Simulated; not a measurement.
# Electron–phonon scattering in VSe2 (P-3m1), part 2 of 5

Aim: how strongly do electrons couple to phonons in VSe2 (P-3m1), and what resistivity does that give?

DFT PBEsol, scalar-relativistic, plane waves, PAW; PAW set soft_1.

So far: Set-up; Relaxation.

## 2. Relaxation (continued)

Electrostatic potential energy in the ac plane at fractional y = 0.000, with atoms of V within 0.2 Å of it. With pseudopotentials it is smooth inside the atoms' cores, unlike the true potential.

Values in eV, 24 rows by 14 columns, each cell a mean:
```
-28 -30 -29 -19   0   9  11  12  11   8  -4 -21 -29 -30
-30 -29 -23 -10   4  10  11  12  11   9   2 -12 -24 -29
-21 -17  -8   2   8  10  10  10  10   9   7   0 -10 -18
  1   3   6   8   9   9   8   7   8   9   9   8   6   2
 10  10  11  11   9   6   3   2   4   7  10  11  11  10
 13  13  12  11   9   5   1   0   1   6  10  12  13  13
 14  14  13  12  10   6   2   1   2   7  10  12  14  14
 15  15  14  13  11   9   6   5   7   9  12  13  14  15
 15  15  15  14  13  11  10  10  10  12  13  14  15  15
 15  15  15  15  14  13  13  13  13  13  14  15  15  15
 15  15  15  15  15  15  14  14  14  15  15  15  15  15
 15  15  15  15  15  15  15  15  15  15  15  15  15  15
 15  15  15  15  15  15  15  14  15  15  15  15  15  15
 15  15  15  15  14  14  13  13  13  14  14  15  15  15
 15  15  15  14  13  12  11  10  11  12  13  14  15  15
 15  15  14  13  12   9   7   6   7  10  12  13  14  15
 14  14  14  12  10   6   3   2   3   7  11  13  14  14
 13  13  13  12   9   5   1  -1   1   6  10  12  13  13
 11  11  11  11   9   6   3   2   3   7  10  11  11  11
  4   6   8   9   9   8   7   6   7   9   9   9   8   5
-15 -11  -4   4   8  10  10  10  10   9   8   3  -5 -13
-30 -28 -21  -7   5  10  11  12  11   9   3 -10 -23 -28
-29 -30 -29 -18   1   9  11  12  11   8  -3 -20 -29 -30
-27 -29 -30 -22  -2   9  11  12  11   7  -6 -24 -30 -28
```
Columns run along a (3.3 Å; values clipped at the 3rd and 97th percentile), rows up along c (6.2 Å). Atoms in or near the plane, at fractional coordinates: V at (0.00, 0.00).

The largest force is now 0.0010 eV/Å and the largest stress component 0.014 GPa.

## 3. Relaxing tightly for phonons

Residual forces and stress shift phonon frequencies, so the cell is relaxed again, with tight thresholds and the mesh and smearing of this input.

Input file input.yaml:

```yaml
crystal:
  lattice:
    - [3.2771610804, 0.0, 0.0]
    - [-1.6385805402, 2.8381047479, 0.0]
    - [0.0, 0.0, 6.1563324637]
  atoms:
    - { symbol: V, position: [0.0, 0.0, 0.0], spin: 0.28 }
    - { symbol: Se, position: [0.3333333333, 0.6666666667, 0.2549676493] }
    - { symbol: Se, position: [0.6666666667, 0.3333333333, 0.7450323507] }
kpoints:
  mp_grid: { grid: [9, 9, 5] }
hamiltonian:
  xc: pbesol
  pseudopotentials: { kind: paw, paw: { folder: soft_1 }, xc_functional: pbe }
scf:
  occupations: { method: gaussian, width: 0.15 }
output:
  forces: true
  stress: true
  eigenvalues: true
  populations: true
magnetization:
  spin_polarized: true
relax:
  adjacent_minimum: "off"
  f_tol: 0.001
  max_steps: 60
  cell: { stress_tol: 0.01 }
```

Started as:

```bash
dft run input.yaml --threads 4 --pin off --max-ram 12288MiB --backend cpu --events-out ev --progress --plain --runs-dir out
```

Numbers of over 12 decimals in the logs are rounded to 6 here.

The log of the run:

```text
[the first part of the log is left out]
  E_closure    = -0.000000  (closes the sum)
  Σ components = -13735.913556   (vs F -13735.913556, Δ=0.00e0)
--- Forces (eV/Å), atoms counted from 1 ---
  atom   1  V     -0.00000000    -0.00000000     0.00000000
  atom   2  Se     0.00000000    -0.00000000    -0.00054781
  atom   3  Se    -0.00000000     0.00000000     0.00054781
  max |Σ_I F_I| component: 1.16e-18 eV/Å
--- Stress (GPa, compression-positive) ---
       -0.003328      -0.000000      -0.000000
[...]
cell:  # Å, volume = 57.0919 Å³
    - [3.274198, 0, -4.916443267996602e-19]
    - [-1.637099, 2.835538, 2.4582216339983315e-19]
    - [-9.235816779906144e-19, 0, 6.149421]
  atoms:
    - { symbol: V, position: [0, 0, 0] }
    - { symbol: Se, position: [0.333333, 0.666667, 0.255425] }
    - { symbol: Se, position: [0.666667, 0.333333, 0.744575] }
--- Löwdin populations: 3 sites ---
  site symbol       q [e]    m [muB]
     0      V     12.4204     0.0000
     1     Se     16.1886    -0.0000
     2     Se     16.1886    -0.0000
  spilling = 0.004497 (of n_electrons = 45.000000)
[key lines of the parts left out:]
P = ⅓ Tr σ = -0.0035 GPa (-0.035 kbar)
```

Run time: 17 s. Hardware: 4 threads of Arm Neoverse V2, shared host; peak memory 0.36 GiB; 65 s of CPU time.

The steps of the relaxation:

```
step  energy less that of the first step (eV)  largest force component (eV/Å)  pressure (GPa)  volume (Å³)
   1                                   0.0000                          0.0029           -0.13        57.26
   2                                  -0.0001                          0.0244            0.05        56.93
   3                                  -0.0001                          0.0017           -0.01        57.10
   4                                  -0.0001                          0.0006            0.00        57.09
   5                                  -0.0001                          0.0005            0.00        57.09
```

The log counts 1 steps on a newly chosen plane-wave basis, not all of them marked here; energy and pressure can jump at such steps. Relaxation step 2 was tried and not accepted.

```
conventional cell, symmetrised  before  after  change
                         a (Å)   3.277  3.274  -0.1 %
                         b (Å)   3.277  3.274  -0.1 %
                         c (Å)   6.156  6.149  -0.1 %
              volume (Å³/atom)   19.09  19.03  -0.3 %
```

Final coordinates:

```
V Se
1.0
     3.27420    0.00000    0.00000
    -1.63710    2.83554    0.00000
     0.00000    0.00000    6.14942
V Se
1 2
Direct
  0.00000 0.00000 0.00000
  0.33333 0.66667 0.25543
  0.66667 0.33333 0.74457
```

Numbers from this step:

- pressure: -0.003458 GPa
- volume per atom: 19.03 Å³/atom

The largest force is now 5.5e-4 eV/Å and the largest stress component 0.0037 GPa, small enough for phonons.

## 4. Phonons: q 2×2×1, k 6×6×3

Couplings are defined for a stable lattice alone, so phonons come first.

Input file input.yaml:

```yaml
crystal:
  lattice:
    - [3.2741976385, 0.0, 0.0]
    - [-1.6370988193, 2.835538332, 0.0]
    - [0.0, 0.0, 6.1494211305]
  atoms:
    - { symbol: V, position: [0.0, 0.0, 0.0] }
    - { symbol: Se, position: [0.3333333333, 0.6666666667, 0.2554251729] }
    - { symbol: Se, position: [0.6666666667, 0.3333333333, 0.7445748271] }
kpoints:
  mp_grid: { grid: [6, 6, 3] }
hamiltonian:
  xc: pbesol
  pseudopotentials: { kind: paw, paw: { folder: soft_1 }, xc_functional: pbe }
scf:
  occupations: { method: methfessel_paxton, width: 0.2 }
output:
  eigenvalues: true
phonons:
  method: dfpt
  qmesh: [2, 2, 1]
  temperatures: { t_max: 1000, t_step: 50 }
  qpath:
    path:
      - [[0.0, 0.0, 0.0], [0.5, 0.0, 0.0], [0.33333333, 0.33333333, 0.0], [0.0, 0.0, 0.0], [0.0, 0.0, 0.5], [0.5, 0.0, 0.5], [0.33333333, 0.33333333, 0.5], [0.0, 0.0, 0.5]]
      - [[0.5, 0.0, 0.5], [0.5, 0.0, 0.0]]
      - [[0.33333333, 0.33333333, 0.5], [0.33333333, 0.33333333, 0.0]]
    npoints: 10
```

The log of the run:

```text
[...]
Crystal: 3 atoms, lattice volume = 57.092 Å³
Basis set: ecut = 420 eV, 1149 PW (Γ), exchange–correlation on 48×48×90 points (8 copies of the dense FFT grid, shifted against one another)
Bands: 27, of which v1, the nominal top of the filled ones, is band 23 counted from 1 (22 counted from 0)
Symmetry: 12 space group operations
k-points: 17 of 108
[...]
SCF iter   1: F=—  HF=-13745.187182 eV  |F-HF|=—  |Δ(HF+E_count)|=         —  Δρ=3.36e-1  dr2=1.39e2  ethr=3.10e-3  ⟨swp⟩=4.6  Hψ=1641  notcnv=0
[...]
SCF iter  15: F=-13735.910510 eV  HF=-13735.910510 eV  |F-HF|=1.82e-12  |Δ(HF+E_count)|=    0.00e0  S|Δr|=    0.00e0  Δρ=3.69e-8  dr2=7.01e-13  ethr=1.00e-12  ⟨swp⟩=5.0  Hψ=1913  notcnv=0
SCF 1 converged in 15 iterations: F = -13735.910510 eV  dr2 = 7.01e-13
[...]
phonons: the bands overlap, so this run is a metal and interpolates without the dipole-dipole term. If the crystal is really an insulator or semiconductor, its LO-TO splitting is missing
NSCF: frozen V_eff on 17 k-points
[...]
DFPT response loops at q = (0, 0, 0) (fractional): preconditioner auto → Kerker (q_TF=auto, 2.622 Å⁻¹) (partly filled bands, converged f_vac=0.026); β = 1.00, the filter's whole step (`scf.mixing.beta` (0.50) is not read by the response loops under this deck's `scf.mixing.preconditioner`; to damp them name `kerker` or `kerker_dos`, under which they read `scf.mixing.beta`, and type it under 1.00, their step now; both keys bind the ground state too); Broyden in place of MSR1
[...]
SCF converged after 15 iterations
Stability not checked: this state was not tested for a lower state beside it, because cold or Methfessel-Paxton smearing, or corrected tetrahedra, fill the levels in a way that the test cannot read (fill_not_monotonic; see scf.lower_state_search)
Free energy (F): -13735.910510 eV
[...]
Internal energy: -13735.899256 eV  (E = F + TS)
E sigma→0 (E₀):  -13735.907697 eV
Entropy (-TS):   -0.011254 eV (-3.751 meV/atom)
Fermi energy:    11.165082 eV
[...]
--- Band table (eV; the first three rows and the last of 17) ---
  k-point 0: bands = [... 19 lower, 10.6128, 10.7912, 11.0722, 11.0722, 12.2253, 12.2253, 14.5006, 14.5006]
  k-point 1: bands = [... 19 lower, 8.8682, 11.0667, 11.0667, 11.5931, 12.0842, 12.0842, 14.7034, 14.7034]
  k-point 2: bands = [... 19 lower, 9.3341, 10.4561, 10.6159, 10.7876, 11.8690, 12.3972, 13.7770, 14.3665]
  k-point 16: bands = [... 19 lower, 7.4416, 8.3668, 8.3668, 11.8876, 11.8876, 12.0359, 13.9658, 13.9658]
--- Phonons (Γ-DFPT): 4 representative perturbations + reference (Σ response iterations 13) ---
  ASR residual: 2.424e-5 → 0.000e0 eV/Å²; symmetrization residual: 3.862e-6 eV/Å²
  ASR residual per site (eV/Å²): 2.42e-5 1.10e-5 1.10e-5
  Γ frequencies (cm⁻¹): 0.00 0.00 0.00 148.08 148.08 212.07 212.07 218.05 370.02
--- Phonons (arbitrary-q DFPT): 2 irreducible q on the 2×2×1 mesh ---
  q = [0.0000, 0.0000, 0.0000] (star 1, of the zone-centre solve; hermiticity 3.98e-7, symmetrization 7.43e-11): -0.00 -0.00 0.00 148.08 148.08 212.07 212.07 218.05 370.02
  q = [0.0000, -0.5000, 0.0000] (star 3, 6 solved perturbations on 34 of 108 k-point pairs; hermiticity 7.75e-7, symmetrization 2.20e-10): 128.01 129.07 140.80 157.13 180.33 187.57 207.66 250.87 293.99
  sum rule: each row above includes the acoustic sum rule's correction from the zone centre's row sums; it moved no ω² by more than (0.36 cm⁻¹)²
  mesh force constants: q→R imaginary residual 1.75e-17; ASR residual 2.424e-5 → 0.000e0 eV/Å²; symmetrization residual 4.441e-15 eV/Å²
  interpolated dispersion: 93 rows × 9 modes
  density of states and harmonic sums: on the 22×22×10 q-mesh, interpolated from the force constants of a 2×2×1 supercell (no non-analytic term)
  largest difference from the sums on the solved wave vectors: F 1.47e-1 eV, S 2.12e-4 and C_V 6.46e-5 eV/K
  zero-point energy: 0.101152 eV/cell   skipped modes (ω ≤ 0): 3   left out of the sums: 6.89e-5 of the cell's modes: C_V's classical limit lies that fraction below 3 k_B per atom; for a crystal, a wire or a layer, F and S can be off by more, and a phonons.interpolated_qmesh denser along its periods is the remedy for the sampling
```

It took 16 s on 4 threads; peak memory 0.47 GiB; 58 s of CPU time.

Reading the cycles: dr2 is the Hartree energy of the density residual (eV), the measure of convergence; HF is the Harris–Foulkes estimate of the energy, which meets the free energy F at convergence.

This step gave:

| Quantity | Value |
| --- | --- |
| zero point energy | 0.1012 eV/cell |
| share of imaginary modes in the plain interpolation between solved wavevectors | 0 |
| highest frequency, solved or plainly interpolated | 375 cm⁻¹ |
| Debye temperature (second moment) | 357 K |

Solved on the 2×2×1 mesh alone; all other wavevectors are interpolated, and an axis with one point has no dispersion of its own. The phonon branches at the labelled points (cm⁻¹):

```
    point  branch 1  branch 2  branch 3  branch 4  branch 5  branch 6  branch 7  branch 8  branch 9
        Γ         0         0         0       148       148       212       212       218       370
  halfway        77        97       131       146       171       186       199       250       328
        M       128       129       141       157       180       188       208       251       294
  halfway       126       139       140       164       169       199       218       250       282
        K       128       138       138       179       179       182       246       246       260
  halfway        84       118       135       151       172       180       204       254       317
        Γ         0         0         0       148       148       212       212       218       370
  halfway        50        50        65       133       133       203       216       216       373
        A        88        88       102       105       105       183       220       220       375
  halfway       107       112       127       131       169       176       202       245       332
        L       129       139       145       152       184       185       196       254       295
  halfway       125       138       142       169       172       190       217       251       282
        H       131       134       134       179       184       184       245       245       261
  halfway       106       124       126       146       173       175       203       249       320
        A        88        88       102       105       105       183       220       220       375
jump to L       129       139       145       152       184       185       196       254       295
  halfway       130       132       144       152       182       189       200       253       295
        M       128       129       141       157       180       188       208       251       294
jump to H       131       134       134       179       184       184       245       245       261
  halfway       130       136       136       180       181       181       245       245       260
        K       128       138       138       179       179       182       246       246       260
```

The phonon branches as a text plot (rows in cm⁻¹):

```
    367 |**                  ********                  ***
    352 |  *                *        **               *
    336 |   *              *           *             *
    320 |    *            *                         *
    305 |     **         *              **         *
    289 |       ****    *                 ****    *       ***
    273 |           *  *                      *  *
    258 |    ******* ******             ****** *****      *******
    242 |  **       ***    **         **      **    ***      ****
    227 |**         *  *     **   ****        * **     ***
    211 |****   ****    **********  ***     **    ** ****   *
    195 | ** ********  **   **   **    ********     *     ***
    180 |   ******  ***  ***       ********** ******* ***********
    164 |  **    ****  ******         **    **   **  *
    148 |********   * ***********    *   *****   **** *   ***
    133 |      ************      *  *  *****************  *******
    117 |   ****       ** **      * ****     *   ********
    102 |     *          * **     ******            ******
     86 |  ***            *        **                  ***
     70 |  *               ***   **
     55 | * *               **   *
     39 | **                 ** *
     23 |**                   * *
      8 |*                     *
         Γ       M   K         Γ   A       L    H       A|L M|H K
```

Lowest modes at the softest wavevector of the mesh. Modes at q = (0.000, 0.500, 0.000), with each element's share of the kinetic energy:

```
mode  frequency (cm⁻¹)  V %  Se %
   1             128.0   26    74
   2             129.1   16    84
   3             140.8   42    58
   4             157.1    0   100
   5             180.3   84    16
   6             187.6    0   100
```

Displacements in mode 1 (128.0 cm⁻¹), the largest set to 1, in the home cell:
```
V1   0.00 -0.75  0.96
Se2  0.00  0.59 -1.00
Se3  0.00 -0.59  1.00
```

Displacements in mode 3 (140.8 cm⁻¹), the largest set to 1, in the home cell:
```
V1   0.00  1.00  0.77
Se2  0.00  0.73  0.43
Se3  0.00 -0.73 -0.43
```

Among the solved wavevectors the lowest mode, translations apart, is 128 cm⁻¹, so these are real on this k mesh.

[end of part 2 of 5]

[Logs are printed without paths, hosts, clocks, repeated set-up lines and the standing remarks that a program may print on its own settings, such as how far it seeks lower states.]

[Hosts, paths, dates, database ids (printed as entryN), source tags and the programs' standing remarks are cut or masked in the printed files.]
